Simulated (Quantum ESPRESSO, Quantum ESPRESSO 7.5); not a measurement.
## 2H-MoSSe, 2 layers, AA' stacking, stepped through the field along the normal

Aim: how the results for 2H-MoSSe, 2 layers, AA' stacking change with the field along the normal.

Program: Quantum ESPRESSO 7.5. Level of theory: plane-wave DFT, PBE, GBRV ultrasoft pseudopotentials (geometry by pw.x at PBE-D3(BJ), GBRV ultrasoft). Results are calculated unless marked as measured.

**1. The starting structure**

The cell holds 6 atoms: 2 Se, 2 Mo and 2 S. Cell: a = 3.250 Å, b = 3.250 Å, c = 26.986 Å, α = 90.0°, β = 90.0°, γ = 120.0°. It derives from MoSSe. Vacuum lies along c.

Set-up: Cell and atoms are relaxed without a field with a D3(BJ) correction and then held. Sawtooth field with dipole correction, 17 Å of vacuum in the starting cell, Fermi-Dirac smearing of 0.002 Ry; bands along a path at each field.

Members -0.05, 0.1, -0.1, 0.2, -0.2, 0.3 and -0.3 took the same steps and show in the table alone.

This sheet is a model structure: its symmetry is held, and its stability is not tested here.

**2. Relaxing cell and ions of the reference**

What the set-up leaves free in this member is relaxed.

ref.relax.in

```
&control
  prefix = 'ref.relax'
  outdir = './out'
  pseudo_dir = './pseudo'
  nstep = 80
  forc_conv_thr = 0.0004
  calculation = 'vc-relax'
  etot_conv_thr = 1e-06
/
&system
  ibrav = 0
  nat = 6
  ntyp = 3
  ecutwfc = 50
  ecutrho = 250
  vdw_corr = 'grimme-d3'
  dftd3_version = 4
  occupations = 'smearing'
  smearing = 'fd'
  degauss = 0.004
/
&electrons
  conv_thr = 1e-09
  mixing_beta = 0.4
  electron_maxstep = 120
  mixing_mode = 'plain'
/
&ions
/
&cell
  cell_dofree = '2Dxy'
  press_conv_thr = 0.3
/
ATOMIC_SPECIES
  Se  78.9710  se_pbe_v1.uspp.F.UPF
  Mo  95.9500  mo_pbe_v1.uspp.F.UPF
  S   32.0600  s_pbe_v1.4.uspp.F.UPF
CELL_PARAMETERS angstrom
  3.25000000000000 0.00000000000000 0.00000000000000
  -1.62500000000000 2.81458256229943 0.00000000000000
  0.00000000000000 0.00000000000000 26.98614275648262
ATOMIC_POSITIONS crystal
  Se  0.333333333300 0.666666666700 0.314976470580
  Mo  0.000000000000 0.000000000000 0.381989584773
  S   0.333333333300 0.666666666700 0.440710311420
  Se  0.000000000000 0.000000000000 0.559289688580
  Mo  0.333333333300 0.666666666700 0.626302802773
  S   0.000000000000 0.000000000000 0.685023529420
K_POINTS automatic
  12 12 1 0 0 0
```

Run with:

```console
OMP_NUM_THREADS=1 mpirun -n 4 pw.x -nk 4 -in ref.relax.in > ref.relax.out
```

The log of the run:

```text
Program PWSCF v.7.5 starts
[citation notice left out]

     Parallel version (MPI & OpenMP), running on       4 processor cores
     Number of MPI processes:                 4
     Threads/MPI process:                     1

     MPI processes distributed on     1 nodes
[...]
Current dimensions of program PWSCF are:
     Max number of different atomic species (ntypx) = 10
     Max number of k-points (npk) =  40000
     Max angular momentum in pseudopotentials (lmaxx) =  4
     Message from routine setup:
     using ibrav=0 with symmetry is DISCOURAGED, use correct ibrav instead

     K-points division:     npool     =       4
     Subspace diagonalization in iterative solution of the eigenvalue problem:
     a serial algorithm will be used

     G-vector sticks info
     --------------------
     sticks:   dense  smooth     PW     G-vecs:    dense   smooth      PW
     Sum         649     511    163               111329    79447   13139

     Using Slab Decomposition

     bravais-lattice index     =            0
     lattice parameter (alat)  =       6.1416  a.u.
     unit-cell volume          =    1665.8457 (a.u.)^3
     number of atoms/cell      =            6
     number of atomic types    =            3
     number of electrons       =        52.00
     number of Kohn-Sham states=           31
     kinetic-energy cutoff     =      50.0000  Ry
     charge density cutoff     =     250.0000  Ry
     scf convergence threshold =      1.0E-09
     mixing beta               =       0.4000
     number of iterations used =            8  plain     mixing
     energy convergence thresh.=      1.0E-06
     force convergence thresh. =      4.0E-04
     press convergence thresh. =      3.0E-01
     Exchange-correlation=  SLA  PW   PBX  PBC
                           (   1   4   3   4   0   0   0)
     nstep                     =           80

     celldm(1)=   6.141610  celldm(2)=   0.000000  celldm(3)=   0.000000
     celldm(4)=   0.000000  celldm(5)=   0.000000  celldm(6)=   0.000000

     crystal axes: (cart. coord. in units of alat)
               a(1) = (   1.000000   0.000000   0.000000 )
               a(2) = (  -0.500000   0.866025   0.000000 )
               a(3) = (   0.000000   0.000000   8.303429 )

     reciprocal axes: (cart. coord. in units 2 pi/alat)
               b(1) = (  1.000000  0.577350 -0.000000 )
               b(2) = (  0.000000  1.154701  0.000000 )
               b(3) = (  0.000000 -0.000000  0.120432 )

     PseudoPot. # 1 for Se read from file:
     ./pseudo/se_pbe_v1.uspp.F.UPF
     Pseudo is Ultrasoft + core correction, Zval =  6.0
     Generated by new atomic code, or converted to UPF format
     Using radial grid of  877 points,  6 beta functions with:
                l(1) =   0
                l(2) =   0
                l(3) =   1
                l(4) =   1
                l(5) =   2
                l(6) =   2
     Q(r) pseudized with  8 coefficients,  rinner =    1.300   1.300   1.300
                                                       1.300   1.300

     PseudoPot. # 2 for Mo read from file:
     ./pseudo/mo_pbe_v1.uspp.F.UPF
     Pseudo is Ultrasoft + core correction, Zval = 14.0
     Generated by new atomic code, or converted to UPF format
     Using radial grid of  889 points,  6 beta functions with:
                l(1) =   0
                l(2) =   0
                l(3) =   1
                l(4) =   1
                l(5) =   2
                l(6) =   2
     Q(r) pseudized with  6 coefficients,  rinner =    1.000   1.000   1.000
                                                       1.000   1.000

     PseudoPot. # 3 for S  read from file:
     ./pseudo/s_pbe_v1.4.uspp.F.UPF
     Pseudo is Ultrasoft + core correction, Zval =  6.0
     Generated by new atomic code, or converted to UPF format
     Using radial grid of  907 points,  6 beta functions with:
                l(1) =   0
                l(2) =   0
                l(3) =   1
                l(4) =   1
                l(5) =   2
                l(6) =   2
     Q(r) pseudized with  8 coefficients,  rinner =    1.300   1.300   1.300
                                                       1.300   1.300

     atomic species   valence    mass     pseudopotential
     Se                6.00    78.97100     Se( 1.00)
     Mo               14.00    95.95000     Mo( 1.00)
     S                 6.00    32.06000     S ( 1.00)

      6 Sym. Ops. (no inversion) found

   Cartesian axes

     site n.     atom                  positions (alat units)
         1        Se     tau(   1) = (  -0.0000000   0.5773503   2.6153846  )
         2        Mo     tau(   2) = (   0.0000000   0.0000000   3.1718232  )
         3        S      tau(   3) = (  -0.0000000   0.5773503   3.6594066  )
         4        Se     tau(   4) = (   0.0000000   0.0000000   4.6440220  )
         5        Mo     tau(   5) = (  -0.0000000   0.5773503   5.2004606  )
         6        S      tau(   6) = (   0.0000000   0.0000000   5.6880439  )

     --------------------------------------------
     DFT-D3 Dispersion Correction (3-body terms):
     --------------------------------------------
       Reference C6 values for interpolation:

         atom   Coordination number   C6
         S          0.000           268.01
         S          0.995           261.99
         S          1.990           251.62
         Se         0.000           427.35
         Se         0.990           427.57
         Se         1.981           421.05
         Mo         0.000          1691.79
         Mo         1.942          1004.01
         Mo        11.056           674.22

       Values used:

         atom   Coordination number  R0_AB[au]  C6      C8
         Se         4.067            3.332    421.05  29958.36
         Mo         9.358            3.547    674.22  77634.20
         S          3.544            3.128    251.62  12327.25
         Se         4.145            3.332    421.05  29958.36
         Mo         9.354            3.547    674.22  77634.20
         S          3.469            3.128    251.62  12327.25

         Molecular C6 ( Ry / a.u.^6 ) =     15532.08

     number of k points=    19  Fermi-Dirac smearing, width (Ry)=  0.0040
                       cart. coord. in units 2pi/alat
        k(    1) = (   0.0000000   0.0000000   0.0000000), wk =   0.0138889
        k(    2) = (   0.0000000   0.0962250   0.0000000), wk =   0.0833333
        k(    3) = (   0.0000000   0.1924501   0.0000000), wk =   0.0833333
        k(    4) = (   0.0000000   0.2886751   0.0000000), wk =   0.0833333
[...]
atom    5 type  2   force =     0.00000000    0.00000000   -0.00834694
     atom    6 type  3   force =    -0.00000000    0.00000000   -0.03045626

     Total force =     0.067755     Total SCF correction =     0.000080

     Computing stress (Cartesian axis) and pressure

     negative rho (up, down):  2.805E-03 0.000E+00
          total   stress  (Ry/bohr**3)                   (kbar)     P=      -26.28
  -0.00012791  -0.00000000   0.00000000          -18.82       -0.00        0.00
  -0.00000000  -0.00012791   0.00000000           -0.00      -18.82        0.00
   0.00000000   0.00000000  -0.00028009            0.00        0.00      -41.20

     Energy error            =      1.2E-02 Ry
     Gradient error          =      3.8E-02 Ry/Bohr
     Cell gradient error     =      1.9E+01 kbar

     number of scf cycles    =   2
     number of bfgs steps    =   1

     enthalpy           old  =    -414.5635039542 Ry
     enthalpy           new  =    -414.5755724716 Ry

     CASE: enthalpy          _new < enthalpy          _old

     new trust radius        =       0.0663020375 bohr
     new conv_thr            =       0.0000000010 Ry

     new unit-cell volume =   1630.36305 a.u.^3 (   241.59488 Ang^3 )
     density =      2.84526 g/cm^3

CELL_PARAMETERS (angstrom)
   3.215201082  -0.000000000   0.000000000
  -1.607600541   2.784445815   0.000000000
   0.000000000   0.000000000  26.986142756

ATOMIC_POSITIONS (crystal)
Se               0.3333333333        0.6666666667        0.3174585393
Mo              -0.0000000000       -0.0000000000        0.3814560768
S                0.3333333333        0.6666666667        0.4389169803
Se               0.0000000000        0.0000000000        0.5616445317
Mo               0.3333333333        0.6666666667        0.6256829902
S                0.0000000000        0.0000000000        0.6831332693

[...]
NEW-OLD atomic charge density approx. for the potential
     New effective cutoffs (rho, wfc):  255.01   51.08

     negative rho (up, down):  2.702E-03 0.000E+00

     total cpu time spent up to now is      149.8 secs

     per-process dynamical memory:   126.5 Mb

     Self-consistent Calculation

     iteration #  1     ecut=    50.00 Ry     beta= 0.40
     Davidson diagonalization with overlap
     ethr =  1.00E-06,  avg # of iterations =  9.7

     negative rho (up, down):  2.699E-03 0.000E+00

     total cpu time spent up to now is      158.8 secs

     total energy              =    -414.58160947 Ry
     estimated scf accuracy    <       0.00177259 Ry

[...]
iteration # 13     ecut=    50.00 Ry     beta= 0.40
[...]
negative rho (up, down):  2.689E-03 0.000E+00

[...]
End of self-consistent calculation

[...]
the Fermi energy is     2.6875 ev

!    total energy              =    -414.58232545 Ry
     estimated scf accuracy    <          2.1E-10 Ry
     smearing contrib. (-TS)   =      -0.00000055 Ry
     internal energy E=F+TS    =    -414.58232490 Ry

     The total energy is F=E-TS. E is the sum of the following terms:
     one-electron contribution =   -2900.23245862 Ry
     hartree contribution      =    1456.59493015 Ry
     xc contribution           =    -115.11568756 Ry
     ewald contribution        =    1144.33148592 Ry
     DFT-D3 Dispersion         =      -0.16059479 Ry

     convergence has been achieved in  13 iterations

     negative rho (up, down):  2.689E-03 0.000E+00

     Forces acting on atoms (cartesian axes, Ry/au):

     atom    1 type  1   force =     0.00000000    0.00000000    0.01142726
     atom    2 type  2   force =     0.00000000    0.00000000    0.00212530
     atom    3 type  3   force =     0.00000000    0.00000000   -0.01019186
     atom    4 type  1   force =     0.00000000    0.00000000    0.00920632
     atom    5 type  2   force =     0.00000000    0.00000000   -0.00030465
     atom    6 type  3   force =    -0.00000000   -0.00000000   -0.01226237

     Total force =     0.021776     Total SCF correction =     0.000034

     Computing stress (Cartesian axis) and pressure

     negative rho (up, down):  2.689E-03 0.000E+00
          total   stress  (Ry/bohr**3)                   (kbar)     P=       -8.25
  -0.00002969   0.00000000   0.00000000           -4.37        0.00        0.00
  -0.00000000  -0.00002969   0.00000000           -0.00       -4.37        0.00
  -0.00000000  -0.00000000  -0.00010880           -0.00       -0.00      -16.00

     Energy error            =      6.8E-03 Ry
     Gradient error          =      1.2E-02 Ry/Bohr
     Cell gradient error     =      4.4E+00 kbar

     number of scf cycles    =   3
     number of bfgs steps    =   2

     enthalpy           old  =    -414.5755724716 Ry
     enthalpy           new  =    -414.5823254536 Ry

     CASE: enthalpy          _new < enthalpy          _old

     new trust radius        =       0.0282484670 bohr
     new conv_thr            =       0.0000000003 Ry

     new unit-cell volume =   1623.61065 a.u.^3 (   240.59428 Ang^3 )
     density =      2.85709 g/cm^3

CELL_PARAMETERS (angstrom)
   3.208536045  -0.000000000   0.000000000
  -1.604268023   2.778673724   0.000000000
   0.000000000   0.000000000  26.986142756

ATOMIC_POSITIONS (crystal)
Se               0.3333333333        0.6666666667        0.3180124697
Mo               0.0000000000        0.0000000000        0.3814730607
S                0.3333333333        0.6666666667        0.4384572804
Se               0.0000000000        0.0000000000        0.5621229538
Mo               0.3333333333        0.6666666667        0.6256213846
S                0.0000000000        0.0000000000        0.6826052384

[...]
NEW-OLD atomic charge density approx. for the potential
     New effective cutoffs (rho, wfc):  256.05   51.29

     negative rho (up, down):  2.650E-03 0.000E+00

     total cpu time spent up to now is      210.3 secs

     per-process dynamical memory:   126.5 Mb

[...]
!    total energy              =    -414.58295533 Ry
[...]
Total force =     0.003615     Total SCF correction =     0.000084
[...]
number of bfgs steps    =   3
[...]
new trust radius        =       0.0030905127 bohr
[...]
!    total energy              =    -414.58298015 Ry
[...]
Total force =     0.003059     Total SCF correction =     0.000010
[...]
number of bfgs steps    =   4
[...]
new trust radius        =       0.0033995639 bohr
[...]
!    total energy              =    -414.58300485 Ry
[...]
Total force =     0.003211     Total SCF correction =     0.000036
[...]
number of bfgs steps    =   5
[...]
new trust radius        =       0.0050993459 bohr
[...]
Total force =     0.009104     Total SCF correction =     0.000027
[...]
number of bfgs steps    =  14
[...]
new trust radius        =       0.1153857971 bohr
[...]
!    total energy              =    -414.58407063 Ry
[...]
Total force =     0.009008     Total SCF correction =     0.000044
[...]
number of bfgs steps    =  15
[...]
new trust radius        =       0.0278844317 bohr
[...]
Self-consistent Calculation

     iteration #  1     ecut=    50.00 Ry     beta= 0.40
     Davidson diagonalization with overlap
     ethr =  1.00E-06,  avg # of iterations =  7.8

     negative rho (up, down):  2.785E-03 0.000E+00

     total cpu time spent up to now is     1001.7 secs

     total energy              =    -414.58415043 Ry
     estimated scf accuracy    <       0.00010486 Ry

[...]
iteration #  5     ecut=    50.00 Ry     beta= 0.40
[key lines of the parts left out:]
total energy              =    -414.58418714 Ry
the Fermi energy is     2.6989 ev
convergence has been achieved in  15 iterations
```

Wall time 22 min (4 MPI ranks of Arm Neoverse V1, shared host); peak memory 1 GiB; 88 min of CPU time.

Relaxation path:

```csv
step,energy less that of the first step (eV),largest force (eV/Å),volume (Å³)
1,0.0000,1.5497,246.85
2,-0.1642,0.9794,244.31
3,-0.2561,0.3153,241.59
4,-0.2647,0.0634,240.59
5,-0.2650,0.0459,240.78
6,-0.2653,0.0523,240.98
7,-0.2658,0.0557,241.28
8,-0.2663,0.0594,241.66
9,-0.2667,0.0550,242.12
10,-0.2672,0.0566,242.50
11,-0.2678,0.0622,242.76
12,-0.2688,0.0840,243.02
13,-0.2706,0.1072,243.26
14,-0.2733,0.1293,243.46
15,-0.2770,0.1422,243.55
16,-0.2798,0.1262,243.33
17,-0.2815,0.0930,242.80
18,-0.2828,0.0179,241.73
19,-0.2828,0.0068,241.74
20,-0.2828,0.0012,241.76
21,-0.2824,0.0010,241.76
```

```csv
cell as run,before,after,change
a (Å),3.250,3.216,-1.0 %
b (Å),3.250,3.216,-1.0 %
```

The atoms that moved most (Å, along periodic axes as changes of fractional coordinates times the final cell, across vacuum about the mean position):

```csv
atom,dx,dy,dz,length
Se1,0.000,0.000,0.244,0.244
S6,0.000,0.000,-0.228,0.228
Mo5,0.000,0.000,-0.176,0.176
Mo2,0.000,0.000,0.144,0.144
S3,0.000,0.000,0.091,0.091
Se4,0.000,0.000,-0.076,0.076
```

The relaxed structure:

```cif
data_structure
_symmetry_space_group_name_H-M 'P 1'
_symmetry_Int_Tables_number 1
_cell_length_a 3.2163
_cell_length_b 3.2163
_cell_length_c 26.9861
_cell_angle_alpha 90.000
_cell_angle_beta 90.000
_cell_angle_gamma 120.000
_cell_volume 241.76
loop_
_atom_site_label
_atom_site_type_symbol
_atom_site_fract_x
_atom_site_fract_y
_atom_site_fract_z
_atom_site_occupancy
Se1 Se 0.33333 0.66667 0.32402 1
Mo2 Mo 0.00000 0.00000 0.38734 1
S3 S 0.33333 0.66667 0.44410 1
Se4 Se 0.00000 0.00000 0.55647 1
Mo5 Mo 0.33333 0.66667 0.61979 1
S6 S 0.00000 0.00000 0.67657 1
```

 The last row is no step: it is a fresh SCF in the final cell with a new plane-wave basis, +0 meV from the row before.

This step gave:

| Property | Result |
| --- | --- |
| free energy | -5640.7062 eV |
| Fermi energy | 2.732 eV |

(Part 1 of 4 ends here.)

[Logs are printed without paths, hosts, clocks, repeated set-up lines and the standing remarks that a program may print on its own settings, such as how far it seeks lower states.]

[Hosts, paths, dates, database ids (printed as entryN), source tags and the programs' standing remarks are cut or masked in the printed files.]

[Maps of the electrostatic potential energy from the unnamed code leave out the sawtooth potential of an applied field or a dipole correction, so their vacuum need not be flat; planar profiles and work functions include it.]
